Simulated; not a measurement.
# Band gap of Si2MoN4 (MoSi2N4 type monolayer) from density functionals to GW

Aim: the gap of Si2MoN4 (MoSi2N4 type monolayer) at several levels of theory on one structure, with the time that each takes.

Method: density functionals, hybrids and G0W0, plane waves, PAW.

## (1) The structure

The cell holds 7 atoms: 1 Mo, 4 N and 2 Si. Cell: a = 2.878 Å, b = 2.878 Å, c = 37.100 Å, α = 90.0°, β = 90.0°, γ = 120.0°. It derives from Mo1N4Si2. Vacuum lies along c.

As a file:

```cif
data_structure
_symmetry_space_group_name_H-M 'P 1'
_symmetry_Int_Tables_number 1
_cell_length_a 2.8780
_cell_length_b 2.8780
_cell_length_c 37.1000
_cell_angle_alpha 90.000
_cell_angle_beta 90.000
_cell_angle_gamma 120.000
_cell_volume 266.13
loop_
_atom_site_label
_atom_site_type_symbol
_atom_site_fract_x
_atom_site_fract_y
_atom_site_fract_z
_atom_site_occupancy
Mo1 Mo 0.00000 0.00000 0.50000 1
N2 N 0.33333 0.66667 0.53326 1
N3 N 0.33333 0.66667 0.46674 1
Si4 Si 0.33333 0.66667 0.58003 1
Si5 Si 0.33333 0.66667 0.41997 1
N6 N 0.66667 0.33333 0.59382 1
N7 N 0.66667 0.33333 0.40618 1
```

The structure was relaxed with PBEsol-D3(BJ). In the band run's own cell and settings the largest force is 0.09 eV/Å. The runs that relaxed it are not among those shown. The Coulomb interaction is cut off across the vacuum.

The logs state that the PAW files were generated under PBE.

## (2) PBEsol on the 9×9×1 mesh

Levels along a band path and on the mesh show where this functional puts the band edges.

This step: DFT, PBEsol, plane waves, PAW; PAW set soft_1.

input.yaml

```yaml
crystal:
  lattice:
    - [2.8780340229, 0.0, 0.0]
    - [-1.4390170115, 2.4924505768, 0.0]
    - [0.0, 0.0, 37.1]
  atoms:
    - { symbol: Mo, position: [0.0, 0.0, 0.5] }
    - { symbol: "N", position: [0.3333333333, 0.6666666667, 0.5332612056] }
    - { symbol: "N", position: [0.3333333333, 0.6666666667, 0.4667387944] }
    - { symbol: Si, position: [0.3333333333, 0.6666666667, 0.5800318078] }
    - { symbol: Si, position: [0.3333333333, 0.6666666667, 0.4199681922] }
    - { symbol: "N", position: [0.6666666667, 0.3333333333, 0.593824925] }
    - { symbol: "N", position: [0.6666666667, 0.3333333333, 0.406175075] }
  periodic: [true, true, false]
kpoints:
  mp_grid: { grid: [9, 9, 1] }
  band_path:
    path:
      - [0, 0, 0]
      - [0.5, 0, 0]
      - [0.3333333333333, 0.3333333333333, 0]
      - [0, 0, 0]
    npoints: 10
hamiltonian:
  xc: pbesol
  pseudopotentials: { kind: paw, paw: { folder: soft_1 }, xc_functional: pbe }
scf:
  occupations: { method: fermi_dirac, width: 0.02 }
  n_extra_bands: 6
output:
  eigenvalues: true
  forces: true
  stress: true
  write_density: true
  write_potential: true
  elf: true
  volumetric_format: npy
```

Run with:

```sh
$ dft run input.yaml --threads 2 --pin off --max-ram 92160MiB --backend cuda --events-out ev --progress --plain --runs-dir out --devices 1 --max-vram 13GiB
```

Numbers of over 12 decimals in the logs are rounded to 6 here.

Output:

```text
scf.n_extra_bands = 6 over 21 filled bands (N_el = 42.0): the run solves 27 bands
GPUs: using 1 of 1 available (devices: 1).
Engine: dft, x86_64-unknown-linux-gnu
Pseudopotentials: kind: paw
Pseudopotential: Mo, paw, valence charge 14, recommended cutoff 420 eV (normal), soft_1/Mo.paw
Pseudopotential: N, paw, valence charge 5, recommended cutoff 420 eV (normal), soft_1/N.paw
Pseudopotential: Si, paw, valence charge 4, recommended cutoff 420 eV (normal), soft_1/Si.paw
Functional definition: PBEsol
  exchange = pbesol_x
  correlation = pbesol_c
device memory: the entry about to start is reckoned to put 2.0 GiB on a device that reports 47.1 GiB free (of which the cap on the GPU budget leaves the run 13.0 GiB)
GPU FFT provider: cuFFT
GPU libraries: cuBLAS 13.8.2, cuFFT 12.4.0, cuSOLVER 12.3.4
Crystal: 7 atoms, lattice volume = 266.132 Å³
Basis set: ecut = 420 eV, 5223 PW (Γ), exchange–correlation on 40×40×500 points (8 copies of the dense FFT grid, shifted against one another)
Bands: 27, of which v1, the nominal top of the filled ones, is band 21 counted from 1 (20 counted from 0)
Symmetry: 12 space group operations
Space group: P-6m2 (ITA 187), of the structure as read, at distance tolerance 6.4e-5 Å
k-points: 12 of 81 (time reversal used)
Non-local potential: Mo, projectors of the file, l = 0: 3, l = 1: 2, l = 2: 2, l = 3: 1
Non-local potential: N, projectors of the file, l = 0: 2, l = 1: 2, l = 2: 1
Non-local potential: Si, projectors of the file, l = 0: 2, l = 1: 2, l = 2: 1
PAW form: soft (Blöchl's): semilocal exchange-correlation on the pseudo side does not see the compensation charge
PAW frozen core: Mo, regenerated for the run's functional, and the local potential with it (the file was generated under x = pbe(κ = 0.804, μ = 0.219515), c = pbe(β = 0.066725))
PAW frozen core: N, regenerated for the run's functional, and the local potential with it (the file was generated under x = pbe(κ = 0.804, μ = 0.219515), c = pbe(β = 0.066725))
PAW frozen core: Si, regenerated for the run's functional, and the local potential with it (the file was generated under x = pbe(κ = 0.804, μ = 0.219515), c = pbe(β = 0.066725))
PAW one-centre angular grid: Mo, 590 points (default); XC on 64 Gauss nodes
PAW one-centre angular grid: N, 110 points (default); XC on 64 Gauss nodes
PAW one-centre angular grid: Si, 110 points (default); XC on 64 Gauss nodes
Initial density: superposition of atomic densities (neutral atoms: chi_scale 0, normalization atom)
Initial wavefunctions: pseudopotential atomic-orbital guess
GPU buffer pool allocated for 100000 grid points (all kernels)
GPU transforms: local potential and band sums: pruned to the plane-wave sphere, on 20×20×250
Functional: x = pbesol(κ = 0.804, μ = 0.123457), c = pbesol(β = 0.046)
SCF iter   1: F=—  HF=-7671.175389 eV  |F-HF|=—  |Δ(HF+E_count)|=         —  Δρ=1.04e-1  dr2=3.38e1  ethr=3.10e-3  ⟨swp⟩=16.2  Hψ=3078  notcnv=0
preconditioner: auto → Resta (q_TF=auto, 2.006 Å⁻¹)  ε∞=2.0  [insulator: Δε(μ)=2.079 eV  Ē_g=13.444 eV  σ=0.020 eV  W_gap=1.00  n_scr=22 (ndim 8)  ℏωp=13.3 eV  f_vac=0.710  D(μ)=0.00/eV (n_scr^D=0)  ε∞_Penn≈2.0  vacuum switching on, ρ_ref=1.3e-2 e/Å³]
SCF iter   2: F=—  HF=-7664.456178 eV  |F-HF|=—  |Δ(HF+E_count)|=    6.72e0  Δρ=6.43e-2  dr2=1.69e1  ethr=3.10e-3  ⟨swp⟩=6.2  Hψ=1359  notcnv=0  defer=24
SCF iter   3: F=—  HF=-7662.243337 eV  |F-HF|=—  |Δ(HF+E_count)|=    2.21e0  Δρ=2.27e-2  dr2=1.57e0  ethr=3.10e-3  ⟨swp⟩=5.1  Hψ=1006  notcnv=0  defer=12
SCF iter   4: F=—  HF=-7661.934708 eV  |F-HF|=—  |Δ(HF+E_count)|=   3.09e-1  Δρ=1.02e-2  dr2=1.63e-1  ethr=3.10e-3  ⟨swp⟩=2.7  Hψ=598  notcnv=0  defer=12
SCF iter   5: F=—  HF=-7661.943187 eV  |F-HF|=—  |Δ(HF+E_count)|=   8.48e-3  Δρ=4.54e-3  dr2=7.60e-2  ethr=3.88e-4  ⟨swp⟩=3.4  Hψ=871  notcnv=0  defer=12
SCF iter   6: F=—  HF=-7661.930390 eV  |F-HF|=—  |Δ(HF+E_count)|=   1.28e-2  Δρ=2.24e-3  dr2=1.81e-2  ethr=1.81e-4  ⟨swp⟩=2.9  Hψ=583  notcnv=0  defer=12
SCF iter   7: F=—  HF=-7661.928476 eV  |F-HF|=—  |Δ(HF+E_count)|=   1.91e-3  Δρ=4.77e-4  dr2=6.04e-4  ethr=4.30e-5  ⟨swp⟩=3.5  Hψ=719  notcnv=0  defer=12
SCF iter   8: F=—  HF=-7661.928237 eV  |F-HF|=—  |Δ(HF+E_count)|=   2.39e-4  Δρ=1.76e-4  dr2=5.56e-5  ethr=1.44e-6  ⟨swp⟩=4.0  Hψ=835  notcnv=0  defer=12
SCF iter   9: F=—  HF=-7661.928205 eV  |F-HF|=—  |Δ(HF+E_count)|=   3.23e-5  Δρ=6.58e-5  dr2=3.01e-5  ethr=1.32e-7  ⟨swp⟩=3.7  Hψ=768  notcnv=0  defer=12
SCF iter  10: F=—  HF=-7661.928201 eV  |F-HF|=—  |Δ(HF+E_count)|=   3.82e-6  Δρ=1.39e-5  dr2=9.83e-7  ethr=7.18e-8  ⟨swp⟩=3.0  Hψ=540  notcnv=0  defer=12
SCF iter  11: F=-7661.928201 eV  HF=-7661.928201 eV  |F-HF|=1.82e-8  |Δ(HF+E_count)|=   6.40e-8  Δρ=2.05e-6  dr2=2.89e-8  ethr=2.38e-10  ⟨swp⟩=28.8  Hψ=5014  notcnv=0
SCF 1 converged in 11 iterations: F = -7661.928201 eV  dr2 = 2.89e-8
[...]
device memory: the entry about to start is reckoned to put 2.3 GiB on a device that reports 46.3 GiB free (of which the cap on the GPU budget leaves the run 13.0 GiB)
NSCF: frozen V_eff on 31 k-points, pencils in batches of 32, up to order 120
WARN: The output density's exchange-correlation potential varies sharply where the density is thin. Do not read a vacuum level from v_tot or v_xc, or from such a field of the output density. On a cell that repeats whose density bears no net charge and no dipole along the vacuum's axis use v_es (v_loc + v_h of the components); under efield.dipole_correction with no amplitude use v_es + v_field, which holds any externa [...]
SCF converged after 11 iterations
Free energy (F): -7661.928201 eV
Harris-Foulkes:  -7661.928201 eV  (|F-HF|=1.82e-8)
Internal energy: -7661.928201 eV  (E = F + TS)
E sigma→0 (E₀):  -7661.928201 eV
Fermi energy:    -4.531044 eV
--- Per-component energies (eV) ---
  E_band       = -818.454693
  E_kinetic    = 1037.945689
  E_local      = -150279.866360  (includes V_loc(G=0)·N_el)
  E_nonlocal   = 331.487647
  E_hartree    = 74479.733510
  E_xc         = -528.162022
  E_vxc        = -622.026058  (∫ρ·V_xc dr)
  E_paw        = -4643.122500  (= ΣΔE_a)
  E_vpaw       = -245.426322  (= ΣTr[D̂ρ^β])
  E_aug_tail   = 0.003463  (compensation charges beyond the density's cutoff)
  E_ewald      = 71939.667556
  E_core_change = 0.384817  (= ΣΔE_core)
  E_smearing   = -0.000000  (= −TS)
  E_closure    = -0.000000  (closes the sum)
  Σ components = -7661.928201   (vs F -7661.928201, Δ=0.00e0)
--- Forces (eV/Å), atoms counted from 1 ---
  atom   1  Mo     0.00000000    -0.00000000     0.00000000
  atom   2  N      0.00000000    -0.00000000     0.02020128
  atom   3  N      0.00000000    -0.00000000    -0.02020128
  atom   4  Si     0.00000000    -0.00000000     0.08698718
  atom   5  Si     0.00000000    -0.00000000    -0.08698718
  atom   6  N      0.00000000     0.00000000     0.03716845
  atom   7  N      0.00000000     0.00000000    -0.03716845
  max |Σ_I F_I| component: 3.89e-16 eV/Å
--- 2D stress c σ (N/m, compression-positive) ---
        3.291772       0.000000       0.000000
        0.000000       3.291772       0.000000
        0.000000       0.000000       0.000000
  P = ½ c Tr σ = 3.2918 N/m
--- Band table (eV; the first three rows and the last of 12) ---
  k-point 0: bands = [... 17 lower, -8.0668, -8.0668, -7.7987, -5.4136, -2.5556, -2.5556, -2.2553, -2.2553, ... 2 higher]
  k-point 1: bands = [... 17 lower, -8.3326, -8.3038, -7.5922, -5.6818, -2.7313, -2.6006, -2.3279, -1.9202, ... 2 higher]
  k-point 2: bands = [... 17 lower, -8.7347, -8.6495, -7.7259, -6.4325, -2.6587, -2.6446, -2.0436, -1.2107, ... 2 higher]
  k-point 11: bands = [... 17 lower, -8.5205, -8.0707, -7.6993, -5.7795, -3.6346, -1.2161, -0.3812, -0.2493, ... 2 higher]
```

Wall time 7 s (1 × NVIDIA H100 80GB HBM3 (shared by 6 runs) with 2 threads of AMD EPYC 7R13 (Zen 3), shared host); peak memory 0.99 GiB; 5.7 s of CPU time.

Numbers from this step:

```yaml
filled_bands: 21
gap: 1.779 eV
valence_top_at: Γ
conduction_bottom_at: K
least_direct_gap: 2.145 eV
cell_height: 37.1 Å
thickness_between_outer_atoms: 6.962 Å
ionisation_potential_top_face: 5.414 eV
electron_affinity_top_face: 3.635 eV
```

Over mesh and path the gap is 1.779 eV, from k = Γ to k = (0.333, 0.333, 0.000). The least direct gap found is 2.145 eV, at k = (0.333, 0.333, 0.000). The program's warnings for this run: xc potential rough in thin density.

## (3) PBEsol+SOC on the 9×9×1 mesh

This run has two-component orbitals with spin-orbit coupling.

This step: DFT, PBEsol with spin-orbit coupling, plane waves, PAW; PAW set soft_1.

input.yaml, as its differences from that of step 2:

```diff
@@ -17,14 +17,13 @@
   band_path:
-    path:
-      - [0, 0, 0]
-      - [0.5, 0, 0]
-      - [0.3333333333333, 0.3333333333333, 0]
-      - [0, 0, 0]
-    npoints: 10
+    path: [[0.0, 0.0, 0.0], [0.5, 0.0, 0.0], [0.3333333333, 0.3333333333, 0.0]]
+    npoints: 1
 hamiltonian:
   xc: pbesol
-  pseudopotentials: { kind: paw, paw: { folder: soft_1 }, xc_functional: pbe }
+  pseudopotentials: { kind: paw_fr, paw: { folder: soft_1 }, xc_functional: pbe }
 scf:
-  occupations: { method: fermi_dirac, width: 0.02 }
-  n_extra_bands: 6
+  occupations: { method: fixed }
+  n_extra_bands: 12
+magnetization:
+  noncollinear: true
+  spin_orbit: true
 output:
@@ -33,5 +32 @@
   stress: true
-  write_density: true
-  write_potential: true
-  elf: true
-  volumetric_format: npy
```

Output:

```text
[...]
GPUs: using 1 of 1 available (devices: 1).
[...]
non-collinear run that drives no moment, with spin-orbit: no starting moment large enough to seed its density (crystal.atoms[].spin), no starting occupations that ask for one, no magnetisation constraint and no magnetic field, so the semilocal B_xc is pinned to zero
[...]
GPU FFT provider: cuFFT
GPU libraries: cuBLAS 13.8.2, cuFFT 12.4.0, cuSOLVER 12.3.4
Crystal: 7 atoms, lattice volume = 266.132 Å³
Basis set: ecut = 420 eV, 5223 PW (Γ), exchange–correlation on 40×40×500 points (8 copies of the dense FFT grid, shifted against one another)
Bands: 54, of which v1, the nominal top of the filled ones, is band 42 counted from 1 (41 counted from 0)
Symmetry: 12 space group operations + 12 with time reversal
[...]
k-points: 12 of 81 (time reversal used)
[...]
atom   3  N     -0.00000000    -0.00000000    -0.02014224
  atom   4  Si     0.00000000    -0.00000000     0.08664802
  atom   5  Si     0.00000000    -0.00000000    -0.08664802
  atom   6  N      0.00000000     0.00000000     0.03718899
  atom   7  N     -0.00000000     0.00000000    -0.03718899
  max |Σ_I F_I| component: 4.26e-16 eV/Å
--- 2D stress c σ (N/m, compression-positive) ---
        3.285325       0.000000       0.000000
       -0.000000       3.285325       0.000000
        0.000000       0.000000       0.000000
  P = ½ c Tr σ = 3.2853 N/m
--- Band table (eV; the first three rows and the last of 12) ---
  k-point 0: bands = [... 38 lower, -7.7994, -7.7994, -5.4135, -5.4135, -2.6046, -2.6046, -2.5145, -2.5145, ... 8 higher]
  k-point 1: bands = [... 38 lower, -7.5930, -7.5930, -5.6815, -5.6815, -2.7476, -2.7476, -2.5910, -2.5910, ... 8 higher]
  k-point 2: bands = [... 38 lower, -7.7263, -7.7263, -6.4317, -6.4317, -2.6971, -2.6971, -2.6115, -2.6115, ... 8 higher]
  k-point 11: bands = [... 38 lower, -7.7139, -7.6835, -5.8429, -5.7150, -3.6371, -3.6344, -1.3091, -1.1257, ... 8 higher]
[key lines of the parts left out:]
SCF converged after 10 iterations
Magnetization: |M| = 0.0000 μB,  M = (+0.0000, +0.0000, +0.0000) μB
Free energy (F): -7663.079553 eV
Fermi energy:    -5.413506 eV
```

The job ended after 9.8 s (1 × NVIDIA H100 80GB HBM3 (shared by 6 runs) with 2 threads; peak memory 1 GiB; 14 s of CPU time).

This step gave:

```
gap                             : 1.776 eV
valence top at                  : Γ
conduction bottom at            : K
least direct gap                : 2.078 eV
cell height                     : 37.1 Å
thickness between outer atoms   : 6.962 Å
ionisation potential (top face) : 5.414 eV
electron affinity (top face)    : 3.637 eV
```

Over mesh and listed points the gap is 1.776 eV, from k = Γ to k = (0.333, 0.333, 0.000). The least direct gap found is 2.078 eV, at k = (0.333, 0.333, 0.000). PBEsol+SOC against PBEsol: 1.776 − 1.779 = −0.003 eV, with the same mesh, set of files (read in its fully relativistic form for the spin-orbit run) and cutoff, and both edges at the same k points. The spin-orbit run sees mesh and listed points alone, so its gap is an upper bound: the coupling can move an edge off these points, the more so as this crystal has no centre of inversion, and the change over the zone, its sign included where it is small, is not known.

## (4) HSE06 on the 9×9×1 mesh

HSE06 mixes in a quarter of exact exchange at short range.

This step: DFT, HSE06, plane waves, PAW; PAW set soft_1.

input.yaml, as its differences from that of step 3:

```diff
@@ -20,13 +20,8 @@
 hamiltonian:
-  xc: pbesol
-  pseudopotentials: { kind: paw_fr, paw: { folder: soft_1 }, xc_functional: pbe }
+  xc: hse06
+  pseudopotentials: { kind: paw, paw: { folder: soft_1 } }
 scf:
   occupations: { method: fixed }
-  n_extra_bands: 12
-magnetization:
-  noncollinear: true
-  spin_orbit: true
+  n_extra_bands: 6
 output:
   eigenvalues: true
-  forces: true
-  stress: true
```

Output:

```text
[...]
GPUs: using 1 of 1 available (devices: 1).
[...]
davidson cushion auto → on  (no smearing: the cushion is to keep the highest requested band from converging to the state above it; pin scf.eigensolver.cushion to override)
[...]
GPU FFT provider: cuFFT
GPU libraries: cuBLAS 13.8.2, cuFFT 12.4.0, cuSOLVER 12.3.4
Crystal: 7 atoms, lattice volume = 266.132 Å³
Basis set: ecut = 420 eV, 5223 PW (Γ)
[...]
k-point 0: bands = [... 17 lower, -8.8547, -8.8547, -8.6879, -5.9354, -2.1677, -2.1677, -1.7085, -1.7085, ... 2 higher]
  k-point 1: bands = [... 17 lower, -9.1858, -9.1161, -8.4630, -6.2415, -2.3490, -2.2228, -1.7817, -1.3447, ... 2 higher]
  k-point 2: bands = [... 17 lower, -9.6598, -9.5675, -8.6141, -7.0423, -2.2953, -2.2905, -1.4718, -0.5694, ... 2 higher]
  k-point 11: bands = [... 17 lower, -9.4098, -9.0482, -8.6089, -6.2284, -3.5910, -0.6820, 0.3120, 0.5190, ... 2 higher]
  the weakly bound empty levels are not read free of the cell's end (exact_exchange)
[key lines of the parts left out:]
Free energy (F): -7772.939023 eV
Fermi energy:    -5.935422 eV
```

Run time: 28 s. Hardware: 1 × NVIDIA H100 80GB HBM3 (shared by 6 runs) with 2 threads; peak memory 1.8 GiB; 37 s of CPU time.

Numbers from this step:

- gap: 2.344 eV
- valence top at: Γ
- conduction bottom at: K
- least direct gap: 2.637 eV
- ionisation potential (top face): 5.936 eV
- electron affinity (top face): 3.591 eV
- exact-exchange fraction: 0.25

Over mesh and listed points the gap is 2.344 eV, from k = Γ to k = (0.333, 0.333, 0.000). The least direct gap found is 2.637 eV, at k = (0.333, 0.333, 0.000). HSE06 against PBEsol: 2.344 − 1.779 = +0.565 eV, with the same mesh, files and cutoff, and both edges at the same k points. The program's warnings for this run: metallic iterate.

(Part 1 of 2 ends here.)

[Paths, hosts, dates, memory and timing lines, banners, echoed tables and standing remarks are left out of the program output.]

[Logs are printed without paths, hosts, clocks, repeated set-up lines and the standing remarks that a program may print on its own settings, such as how far it seeks lower states.]

[Runs of the session that timed out or met a known fault of the program may be left out.]

[Cells called generated may have been cut or substituted from an entry of the Crystallography Open Database or the Materials Project.]

[Hosts, paths, dates, database ids (printed as entryN), source tags and the programs' standing remarks are cut or masked in the printed files.]
